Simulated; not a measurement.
# Interface layers in Mg/MoSe2/Mg, part 2 of 3

Aim: how does a layer inserted at one face change the conductance of Mg/MoSe2/Mg? Both electrodes are Mg hcp(0001); the barrier is MoSe2 2H layers (two layers in the relaxed core). In the first transport cell, after relaxation, the nearest pair of electrode and barrier is Mg–Se at 2.71 Å, along the normal, at the lower face and Mg–Se at 2.70 Å, along the normal, at the upper one. Added layers are forced onto the same net, whatever their own spacing. All share a net of side 3.3 Å, which strains the lower electrode by +3.5 % and the barrier by +0.0 %, against typed lattice constants near PBE's. The first steps treat the bulk electrodes alone.

PBE+D3(BJ) DFT, plane waves, PAW files (the session's first sound run).

So far, transmission at the Fermi level (a spin, zone mean): step 4 (T(E) of the junction, inserted clean, atomic planes in the barrier 6) 0.0696; step 5 (conductance, inserted clean, atomic planes in the barrier 6) 0.0627. Also channels of the lower lead: step 4 0.924; step 5 0.914.

### 6. Relaxing the interfaces, 16 atoms, inserted 2 monolayer of Hf at the left face

This step: PBE+D3(BJ) DFT, plane waves, PAW files.

System of this step: Mg/2 monolayer of Hf/MoSe2/Mg. The cell holds 16 atoms: 8 Mg, 2 Hf, 4 Se and 2 Mo. Its edges and angles: a = 3.300 Å, b = 3.300 Å, c = 51.938 Å, α = 90.0°, β = 90.0°, γ = 120.0°. Vacuum lies along c.

The new interface needs a relaxation of its own, since bond lengths at the faces set the dipole and the overlap. A short slab in vacuum serves: only the barrier and the layers next to it are taken over, and later cells can add or drop layers in the barrier's middle. The dipole correction removes the field that unlike faces would set up across the vacuum. Dispersion is added because the sheets are held by van der Waals forces.

Contents of input.yaml:

```yaml
crystal:
  lattice:
    - [3.3, 0.0, 0.0]
    - [-1.65, 2.8578838325, 0.0]
    - [0.0, 0.0, 51.937600369]
  atoms:
    - { symbol: Mg, position: [0.33333333, 0.66666667, 0.1540309899] }
    - { symbol: Mg, position: [0.0, 0.0, 0.2027887695] }
    - { symbol: Mg, position: [0.33333333, 0.66666667, 0.251546549] }
    - { symbol: Mg, position: [0.0, 0.0, 0.3003043286] }
    - { symbol: Hf, position: [0.33333333, 0.66666667, 0.3500453243] }
    - { symbol: Hf, position: [0.0, 0.0, 0.3985650861] }
    - { symbol: Se, position: [0.0, 0.0, 0.4544013199] }
    - { symbol: Mo, position: [0.66666667, 0.33333333, 0.4865552891] }
    - { symbol: Se, position: [0.0, 0.0, 0.5187092582] }
    - { symbol: Se, position: [0.66666667, 0.33333333, 0.5795514993] }
    - { symbol: Mo, position: [0.0, 0.0, 0.6117054684] }
    - { symbol: Se, position: [0.66666667, 0.33333333, 0.6438594376] }
    - { symbol: Mg, position: [0.66666667, 0.33333333, 0.6996956714] }
    - { symbol: Mg, position: [0.0, 0.0, 0.748453451] }
    - { symbol: Mg, position: [0.66666667, 0.33333333, 0.7972112305] }
    - { symbol: Mg, position: [0.0, 0.0, 0.8459690101] }
kpoints:
  mp_grid: { grid: [8, 8, 1] }
scf:
  occupations: { method: fermi_dirac, width: 0.1 }
  max_iter: 150
hamiltonian:
  xc: pbe
  dispersion: d3bj
efield:
  axis: 3
  dipole_correction: true
relax:
  f_tol: 0.04
  max_steps: 60
output:
  forces: true
```

Launch:

```console
$ dft run input.yaml --threads 4 --pin off --max-ram 10240MiB --backend cpu --events-out ev --progress --plain --runs-dir out
```

Wall time 65 s (4 threads of Arm Neoverse V2, shared host); peak memory 1.8 GiB; 4.3 min of CPU time.

Step by step:

| step | energy less that of the first step (eV) | largest force component (eV/Å) |
| --- | --- | --- |
| 1 | 0.0000 | 0.8107 |
| 2 | -0.0490 | 1.0175 |
| 3 | -0.1528 | 0.1259 |
| 4 | -0.1742 | 0.1069 |
| 5 | -0.1773 | 0.0285 |

The run keeps the 6 symmetry operations that it works with, so distortions that break them were not tested.

The atoms that moved most (Å):

| atom | dx | dy | dz | length |
| --- | --- | --- | --- | --- |
| Mg16 | 0.000 | 0.000 | -0.542 | 0.542 |
| Mg15 | 0.000 | 0.000 | -0.509 | 0.509 |
| Mg1 | 0.000 | 0.000 | 0.475 | 0.475 |
| Mg2 | 0.000 | 0.000 | 0.452 | 0.452 |
| Mg14 | 0.000 | 0.000 | -0.445 | 0.445 |
| Mg3 | 0.000 | 0.000 | 0.401 | 0.401 |
| Mg4 | 0.000 | 0.000 | 0.359 | 0.359 |
| Mg13 | 0.000 | 0.000 | -0.328 | 0.328 |

This step gave:

* free energy: -78629.8859 eV
* Fermi energy: 6.215 eV

The largest force component on a free atom ends at 0.029 eV/Å. At one or more of this run's solves the program warned of density in the dipole ramp over its bound, where dipole, forces and levels can be off.

### 7. T(E) of the junction, inserted 2 monolayer of Hf at the left face, gap between the electrodes 20.06 Å

This step: PBE DFT, plane waves, PAW files; ballistic transmission by layer matching between semi-infinite leads.

System of this step: Mg/2 monolayer of Hf/MoSe2/Mg. The cell holds 30 atoms: 22 Mg, 2 Hf, 4 Se and 2 Mo. Its edges and angles: a = 3.300 Å, b = 3.300 Å, c = 83.586 Å, α = 90.0°, β = 90.0°, γ = 120.0°. Regions: left electrode, 11 atoms (11 Mg); barrier, 8 atoms (2 Hf, 4 Se and 2 Mo); right electrode, 11 atoms (11 Mg). Vacuum lies along c.

A wide window again for the changed junction, to set beside the clean one.

Contents of input.yaml:

```yaml
crystal:
  lattice:
    - [3.3, 0.0, 0.0]
    - [-1.65, 2.8578838325, 0.0]
    - [0.0, 0.0, 83.5863686091]
  atoms:
    - { symbol: Mg, position: [0.0, 0.0, 0.0837457126] }
    - { symbol: Mg, position: [0.33333333, 0.66666667, 0.1134046697] }
    - { symbol: Mg, position: [0.0, 0.0, 0.1430636268] }
    - { symbol: Mg, position: [0.33333333, 0.66666667, 0.172722584] }
    - { symbol: Mg, position: [0.0, 0.0, 0.2023815411] }
    - { symbol: Mg, position: [0.33333333, 0.66666667, 0.2320404983] }
    - { symbol: Mg, position: [0.0, 0.0, 0.2616994554] }
    - { symbol: Mg, position: [0.33333333, 0.66666667, 0.2913584125] }
[... 18 atom lines left out ...]
    - { symbol: Mg, position: [0.0, 0.0, 0.827277416] }
    - { symbol: Mg, position: [0.66666667, 0.33333333, 0.8569363732] }
    - { symbol: Mg, position: [0.0, 0.0, 0.8865953303] }
    - { symbol: Mg, position: [0.66666667, 0.33333333, 0.9162542874] }
kpoints:
  mp_grid: { grid: [12, 12, 1] }
scf:
  occupations: { method: fermi_dirac, width: 0.1 }
  max_iter: 150
hamiltonian:
  xc: pbe
output:
  transmission:
    kmesh: [12, 12]
    e_range: [-4, 2]
    de: 0.1
    leads: [[4, 6], [24, 26]]
  dos: { projected: true, e_range: [-6, 5], de: 0.05 }
  write_potential: true
  write_density: true
  volumetric_format: npy
  elf: true
```

The job ended after 3.7 min (4 threads; peak memory 5.5 GiB; 15 min of CPU time).

This step gave:

```yaml
free_energy: -105557.3115 eV
fermi_energy: 6.247 eV
transmission_at_the_fermi_level_a_spin_zone_mean: 0.01499
channels_of_the_lower_lead: 0.9236
channels_of_the_upper_lead: 0.9236
potential_step_in_the_lower_lead: 45.9 meV
potential_step_in_the_upper_lead: 5.3 meV
```

One spin. Table of transmission, zone mean by energy, zero at the Fermi level:

| energy (eV) | transmission, zone mean |
| --- | --- |
| -4.00 | 0.223 |
| -3.80 | 0.147 |
| -3.70 | 0.153 |
| -3.50 | 0.104 |
| -3.40 | 0.167 |
| -3.20 | 0.103 |
| -3.00 | 0.182 |
| -2.90 | 0.138 |
| -2.70 | 0.0955 |
| -2.50 | 0.125 |
| -2.40 | 0.0277 |
| -2.20 | 0.0437 |
| -2.10 | 0.00856 |
| -1.90 | 0.0139 |
| -1.70 | 0.0124 |
| -1.60 | 0.0418 |
| -1.40 | 0.0125 |
| -1.20 | 0.00123 |
| -1.10 | 4.7e-4 |
| -0.90 | 0.00637 |
| -0.80 | 0.00195 |
| -0.60 | 0.00445 |
| -0.40 | 0.0100 |
| -0.30 | 0.00807 |
| -0.10 | 0.0140 |
| 0.00 | 0.0150 |
| 0.10 | 0.00939 |
| 0.20 | 0.00553 |
| 0.40 | 0.0678 |
| 0.50 | 0.0145 |
| 0.70 | 0.106 |
| 0.80 | 0.197 |
| 0.90 | 0.138 |
| 1.00 | 0.241 |
| 1.20 | 0.167 |
| 1.30 | 0.223 |
| 1.40 | 0.163 |
| 1.50 | 0.185 |
| 1.70 | 0.156 |
| 1.80 | 0.0714 |
| 2.00 | 0.138 |

One spin. The open channels, zone mean by energy, zero at the Fermi level:

| energy (eV) | lower lead | upper lead |
| --- | --- | --- |
| -4.00 | 0.590 | 0.590 |
| -3.80 | 0.590 | 0.590 |
| -3.70 | 0.590 | 0.590 |
| -3.50 | 0.632 | 0.632 |
| -3.40 | 0.674 | 0.674 |
| -3.20 | 0.757 | 0.757 |
| -3.00 | 0.757 | 0.757 |
| -2.90 | 0.840 | 0.840 |
| -2.70 | 0.840 | 0.757 |
| -2.50 | 0.840 | 0.840 |
| -2.40 | 0.840 | 0.840 |
| -2.20 | 0.965 | 0.965 |
| -2.10 | 0.965 | 0.965 |
| -1.90 | 1.05 | 1.05 |
| -1.70 | 1.05 | 1.05 |
| -1.60 | 1.05 | 1.05 |
| -1.40 | 1.13 | 1.13 |
| -1.20 | 1.12 | 1.12 |
| -1.10 | 1.04 | 1.08 |
| -0.90 | 0.903 | 0.903 |
| -0.80 | 0.792 | 0.861 |
| -0.60 | 0.792 | 0.792 |
| -0.40 | 0.840 | 0.924 |
| -0.30 | 1.05 | 1.05 |
| -0.10 | 0.799 | 0.799 |
| 0.00 | 0.924 | 0.924 |
| 0.10 | 0.896 | 0.896 |
| 0.20 | 0.771 | 0.771 |
| 0.40 | 1.10 | 1.10 |
| 0.50 | 1.10 | 1.10 |
| 0.70 | 1.35 | 1.35 |
| 0.90 | 1.23 | 1.23 |
| 1.00 | 1.27 | 1.35 |
| 1.20 | 1.35 | 1.35 |
| 1.40 | 1.38 | 1.38 |
| 1.50 | 1.38 | 1.38 |
| 1.70 | 1.34 | 1.38 |
| 1.80 | 1.34 | 1.34 |
| 2.00 | 1.51 | 1.51 |

Transmission over k1 and k2. At 0.0000 eV from the Fermi level; zeros and values more than six decades under the largest are shown at that floor.

log10 of the mean of each cell; the least values stand at a floor. Values, 12 rows by 12 columns:
```
-2.7 -2.4 -2.6 -2.2 -2.2 -2.6 -2.4 -2.7 -2.8 -6.2 -6.2 -2.8
-6.2 -2.6 -2.0 -1.6 -1.3 -1.6 -2.0 -2.6 -6.2 -6.2 -0.2 -6.2
-3.4 -2.2 -1.6 -6.2 -6.2 -6.2 -6.2 -1.6 -2.2 -3.4 -6.2 -6.2
-6.2 -2.2 -1.3 -6.2 -3.4 -4.2 -3.4 -6.2 -1.3 -2.2 -6.2 -2.8
-2.7 -2.6 -1.6 -6.2 -4.2 -6.2 -6.2 -4.2 -6.2 -1.6 -2.6 -2.7
-2.8 -2.4 -2.0 -6.2 -3.4 -6.2 -6.2 -6.2 -3.4 -6.2 -2.0 -2.4
-2.7 -2.7 -2.6 -1.6 -6.2 -4.2 -6.2 -6.2 -4.2 -6.2 -1.6 -2.6
-6.2 -2.8 -6.2 -2.2 -1.3 -6.2 -3.4 -4.2 -3.4 -6.2 -1.3 -2.2
-3.4 -6.2 -6.2 -3.4 -2.2 -1.6 -6.2 -6.2 -6.2 -6.2 -1.6 -2.2
-6.2 -6.2 -0.2 -6.2 -6.2 -2.6 -2.0 -1.6 -1.3 -1.6 -2.0 -2.6
-2.7 -2.8 -6.2 -6.2 -2.8 -2.7 -2.4 -2.6 -2.2 -2.2 -2.6 -2.4
-2.8 -2.7 -6.2 -3.4 -6.2 -2.7 -2.8 -2.7 -6.2 -3.4 -6.2 -2.7
```
Columns: k1 (b1) from -0.5 to 0.417; rows upwards: k2 (b2) from -0.5 to 0.417.

Open channels of the lower lead over k1 and k2. At 0.0000 eV from the Fermi level.

Ten even steps from '_' (0.00) to '@' (3.00):
```
****--------******____**
__--------------____@@__
------________------____
__----__------__----__**
**----__--------__----**
****--__----------__--**
****----__--------__----
__**__----__------__----
--____------________----
____@@____--------------
****____******--------**
****__--__******__--__**
```
Columns: k1 (b1) from -0.5 to 0.417; rows upwards: k2 (b2) from -0.5 to 0.417.

Projected DOS an atom over height of the atomic layer and energy from the Fermi level. Layers: Mg Mg Mg Mg Mg Mg Mg Mg Mg Mg Mg Hf Hf Se Mo Se Se Mo Se Mg Mg Mg Mg Mg Mg Mg Mg Mg Mg Mg; projections on atoms miss part of the total, and the computed bands can run out at the top of the range; a column is the mean of 2 neighbouring layers, the last of those left over.

Ten even steps from '0' (0.00 states/eV) to '9' (1.53 states/eV), each cell a mean:
```
000001100000000
000001200000000
000001100000000
000003310000000
000002343100000
000002355100000
000004586100000
000006779200000
100105679200001
001003522100000
000003410000000
110114310011111
111115331111111
111113377211111
211113455212112
111113466311212
111112366311111
111112365311111
111111345211111
111111123211111
111111555511111
011110243211110
```
Columns: height of the atomic layer (Å) from 8.24 to 75.3 (not evenly spaced); rows upwards: energy from the Fermi level (eV) from -6 to 5.

Valence density in the ca plane at fractional y = 0.000, with atoms of Mg and Hf and Se and Mo within 0.2 Å of it. It is the smooth field of the valence electrons, not physical close to the nuclei.

Values in e/Å³, 5 rows by 16 columns, each cell a mean:
```
 9  1  0  0  2  4  0  0  0  0  0  4  3  0  0  0
 0  0  0  0  0  1  0  0  0  0  0  0  0  0  0  0
 0  0  0  0  0  0  0  0  0  0  0  0  0  0  0  0
 1  0  0  0  1  1  0  0  0  0  0  0  0  0  0  0
16  1  0  0  3  5  0  0  0  0  0  7  6  0  0  0
```
Columns run along c (16.0 Å, from fractional 0.51 to 0.70 of the cell), rows up along a (3.3 Å). Atoms in or near the plane, at fractional coordinates: Se at (0.51, 0.00), Mo at (0.57, 0.00), Mg at (0.65, 0.00).

Electrostatic potential energy in the ca plane at fractional y = 0.000, with atoms of Mg and Hf and Se and Mo within 0.2 Å of it. With pseudopotentials it is smooth inside the atoms' cores, unlike the true potential.

Ten even steps from '0' (-58 eV) to '9' (9 eV), each cell a mean:
```
78769999999730005899999999999984005899999999
66689999999863247999999999999987557999999999
88899999999987778989999999999999889999999999
99999999888999999888899998889999999999888999
99999999878999999877899998889999999999888999
99999999988998889888999998899999999999988999
76789999999875468999999999999998778999999999
67679999999840016899999999999986226899999999
88768999999720004899999999999983004899999999
```
Columns run along c (16.0 Å, from fractional 0.51 to 0.70 of the cell; values clipped at the 3rd and 97th percentile), rows up along a (3.3 Å). Atoms in or near the plane, at fractional coordinates: Se at (0.51, 0.00), Mo at (0.57, 0.00), Mg at (0.65, 0.00).

ELF in the ca plane at fractional y = 0.000, with atoms of Mg and Hf and Se and Mo within 0.2 Å of it. It is the smooth field of the valence electrons, not physical close to the nuclei.

Ten even steps from '0' (0.03) to '9' (0.86), each cell a mean:
```
31576678625999724995367423675379940001226768
11553234422687413898887412588899820134423676
14521111231222112567875212367877301467752232
55311221134322221123431132124431003788774222
55311231135432321011221133112210003788775323
35421111233211111345653122246654102677763222
03542123321455213788886312478898610245532454
21565567524899614897677422686689930012325887
41587789626999724983157423673169950001137647
```
Columns run along c (16.0 Å, from fractional 0.39 to 0.58 of the cell), rows up along a (3.3 Å). Atoms in or near the plane, at fractional coordinates: Hf at (0.44, 0.00), Se at (0.47, 0.00), Se at (0.51, 0.00), Mo at (0.57, 0.00).

At the Fermi level the transmission is 0.015, as a zone mean for one spin on this coarse mesh. In the worse lead the potential repeats within 46 meV, which the program flags as too much for a lead, so G carries that doubt.

### 8. Conductance on a fine mesh, inserted 2 monolayer of Hf at the left face, gap between the electrodes 20.06 Å

The conductance of the changed junction, on the mesh and energies of the first conductance run.

input.yaml, as its differences from that of step 7:

```diff
@@ -45,10 +45,5 @@
   transmission:
-    kmesh: [12, 12]
-    e_range: [-4, 2]
-    de: 0.1
+    kmesh: [30, 30]
+    e_range: [-0.26, 0.27]
+    de: 0.0375
     leads: [[4, 6], [24, 26]]
-  dos: { projected: true, e_range: [-6, 5], de: 0.05 }
-  write_potential: true
-  write_density: true
-  volumetric_format: npy
-  elf: true
```

Wall time 4.2 min (4 threads); peak memory 4.7 GiB.

This step gave:

| Property | Result |
| --- | --- |
| transmission at the Fermi level (a spin, zone mean) | 0.01463 |
| channels of the lower lead | 0.9144 |
| channels of the upper lead | 0.9144 |
| ballistic conductance of the lower lead | 7.31e14 S/m² |
| junction conductance | 9.24e12 S/m² |
| error estimates by source, in the log's order | 0.6, 0.3, 24.1, 73, 10 % |
| resistance-area product beyond the leads | 0.1069 Ω um² |

One spin. The transmission, zone mean by energy, zero at the Fermi level:

| energy (eV) | transmission, zone mean |
| --- | --- |
| -0.260 | 0.00950 |
| -0.223 | 0.0133 |
| -0.185 | 0.0100 |
| -0.147 | 0.0155 |
| -0.110 | 0.0127 |
| -0.072 | 0.0121 |
| -0.035 | 0.0115 |
| 0.003 | 0.0146 |
| 0.040 | 0.00569 |
| 0.077 | 0.00946 |
| 0.115 | 0.00679 |
| 0.152 | 0.00766 |
| 0.190 | 0.0162 |
| 0.228 | 0.00912 |
| 0.265 | 0.00712 |

One spin. Open channels, zone mean against energy, zero at the Fermi level:

| energy (eV) | lower lead | upper lead |
| --- | --- | --- |
| -0.260 | 0.768 | 0.754 |
| -0.223 | 0.834 | 0.821 |
| -0.185 | 0.848 | 0.848 |
| -0.147 | 0.848 | 0.861 |
| -0.110 | 0.861 | 0.861 |
| -0.072 | 0.888 | 0.861 |
| -0.035 | 0.848 | 0.861 |
| 0.003 | 0.914 | 0.914 |
| 0.040 | 0.863 | 0.908 |
| 0.077 | 0.903 | 0.903 |
| 0.115 | 0.903 | 0.903 |
| 0.152 | 0.917 | 0.903 |
| 0.190 | 0.943 | 0.943 |
| 0.228 | 0.937 | 0.937 |
| 0.265 | 0.963 | 0.937 |

Transmission over k1 and k2. At 0.0025 eV from the Fermi level; zeros and values more than six decades under the largest are shown at that floor.

log10 of the mean of each cell; the least values stand at a floor. Values, 12 rows by 16 columns:
```
-2.6 -2.5 -3.0 -2.7 -2.4 -2.4 -2.8 -2.6 -2.6 -2.7 -2.6 -2.8 -2.0 -1.9 -2.6 -2.9
-2.5 -2.9 -2.2 -2.0 -1.7 -1.5 -1.7 -2.1 -2.2 -2.7 -2.5 -2.9 -1.2 -0.4 -1.2 -2.7
-3.0 -2.4 -1.9 -1.3 -1.5 -6.1 -2.5 -1.4 -1.7 -1.6 -2.2 -2.7 -1.8 -0.9 -1.0 -2.3
-3.0 -2.2 -1.5 -1.6 -6.1 -4.0 -4.4 -4.4 -4.0 -1.8 -1.6 -1.7 -2.5 -3.1 -2.5 -2.7
-2.5 -2.6 -1.7 -1.7 -6.1 -4.3 -4.8 -5.1 -4.4 -4.6 -5.8 -1.7 -1.7 -2.7 -2.5 -2.9
-2.7 -2.7 -2.1 -1.4 -6.1 -3.9 -4.9 -6.1 -6.1 -5.0 -4.0 -2.2 -1.6 -2.0 -2.5 -2.7
-2.8 -2.5 -2.7 -1.8 -1.4 -5.2 -4.4 -5.0 -6.1 -6.1 -4.4 -4.7 -1.8 -1.4 -2.5 -2.6
-2.4 -2.7 -2.4 -2.6 -1.8 -1.7 -6.1 -4.4 -3.9 -4.5 -3.9 -4.3 -6.1 -1.6 -1.9 -2.8
-3.1 -2.6 -3.5 -2.7 -2.5 -1.8 -1.6 -1.5 -6.1 -6.1 -6.1 -6.1 -1.9 -1.4 -1.8 -2.6
-3.2 -1.5 -0.5 -0.7 -2.7 -2.9 -2.5 -1.8 -1.6 -1.4 -1.7 -1.5 -1.4 -1.7 -2.4 -2.8
-2.3 -2.7 -1.3 -0.8 -3.0 -2.4 -2.5 -2.6 -2.4 -2.4 -1.9 -1.8 -2.1 -2.4 -2.6 -2.6
-2.8 -2.7 -2.4 -2.6 -2.9 -2.6 -2.5 -2.8 -2.6 -2.7 -2.5 -2.8 -2.8 -2.9 -2.4 -2.7
```
Columns: k1 (b1) from -0.5 to 0.467; rows upwards: k2 (b2) from -0.5 to 0.467.

G = 9.2e12 S/m² (1/G = 0.108 Ω µm²), 0.18 times the clean junction. The largest error estimate is 73 %, from the leads' potential steps. In the worse lead the potential repeats within 46 meV, which the program flags as too much for a lead, so G carries that doubt.

### 9. Relaxation, 15 atoms, inserted 1 monolayer of W at the left face

This step: PBE+D3(BJ) DFT, plane waves, PAW files.

System of this step: Mg/1 monolayer of W/MoSe2/Mg. The cell holds 15 atoms: 8 Mg, 1 W, 4 Se and 2 Mo. Cell: a = 3.300 Å, b = 3.300 Å, c = 49.254 Å, α = 90.0°, β = 90.0°, γ = 120.0°. Vacuum lies along c.

Contents of input.yaml:

```yaml
crystal:
  lattice:
    - [3.3, 0.0, 0.0]
    - [-1.65, 2.8578838325, 0.0]
    - [0.0, 0.0, 49.2541724138]
  atoms:
    - { symbol: Mg, position: [0.33333333, 0.66666667, 0.1624227879] }
    - { symbol: Mg, position: [0.0, 0.0, 0.2138369513] }
    - { symbol: Mg, position: [0.33333333, 0.66666667, 0.2652511147] }
    - { symbol: Mg, position: [0.0, 0.0, 0.3166652781] }
    - { symbol: W, position: [0.33333333, 0.66666667, 0.3657981715] }
    - { symbol: Se, position: [0.66666667, 0.33333333, 0.4246764321] }
    - { symbol: Mo, position: [0.33333333, 0.66666667, 0.4585821891] }
    - { symbol: Se, position: [0.66666667, 0.33333333, 0.4924879461] }
    - { symbol: Se, position: [0.33333333, 0.66666667, 0.5566449473] }
    - { symbol: Mo, position: [0.66666667, 0.33333333, 0.5905507043] }
    - { symbol: Se, position: [0.33333333, 0.66666667, 0.6244564612] }
    - { symbol: Mg, position: [0.33333333, 0.66666667, 0.6833347219] }
    - { symbol: Mg, position: [0.66666667, 0.33333333, 0.7347488853] }
    - { symbol: Mg, position: [0.33333333, 0.66666667, 0.7861630487] }
    - { symbol: Mg, position: [0.66666667, 0.33333333, 0.8375772121] }
kpoints:
  mp_grid: { grid: [8, 8, 1] }
scf:
  occupations: { method: fermi_dirac, width: 0.1 }
  max_iter: 150
hamiltonian:
  xc: pbe
  dispersion: d3bj
efield:
  axis: 3
  dipole_correction: true
relax:
  f_tol: 0.04
  max_steps: 60
output:
  forces: true
```

Wall time 1.8 min (4 threads); peak memory 1.5 GiB.

Relaxation path:

| step | energy less that of the first step (eV) | largest force component (eV/Å) |
| --- | --- | --- |
| 1 | 0.0000 | 0.9286 |
| 2 | -0.1594 | 0.3677 |
| 3 | -0.2710 | 0.9579 |
| 4 | -0.7681 | 1.5432 |
| 5 | -1.1974 | 0.4135 |
| 6 | -1.2865 | 0.1900 |
| 7 | -1.3353 | 0.0589 |
| 8 | -1.3731 | 0.0418 |
| 9 | -1.4207 | 0.0464 |
| 10 | -1.4420 | 0.0521 |
| 11 | -1.4444 | 0.0243 |
| 12 | -1.4444 | 0.0244 |

Forces are held to the 6 operations that the run works with; a distortion that breaks them can't arise in this run.

The atoms that moved most (Å):

| atom | dx | dy | dz | length |
| --- | --- | --- | --- | --- |
| Mg1 | 0.000 | 0.000 | 1.185 | 1.185 |
| Mg2 | 0.000 | 0.000 | 1.160 | 1.160 |
| Mg3 | 0.000 | 0.000 | 1.121 | 1.121 |
| Mg4 | 0.000 | 0.000 | 1.120 | 1.120 |
| W5 | 0.000 | 0.000 | 0.878 | 0.878 |
| Mg15 | 0.000 | 0.000 | -0.858 | 0.858 |
| Mg14 | 0.000 | 0.000 | -0.826 | 0.826 |
| Mg13 | 0.000 | 0.000 | -0.765 | 0.765 |

The largest force component on a free atom ends at 0.024 eV/Å. At one or more of this run's solves the program warned of density in the dipole ramp over its bound, where dipole, forces and levels can be off.

(Continued in part 3 of 3.)

[Logs are printed without paths, hosts, clocks, repeated set-up lines and the standing remarks that a program may print on its own settings, such as how far it seeks lower states.]

[Hosts, paths, dates, database ids (printed as entryN), source tags and the programs' standing remarks are cut or masked in the printed files.]
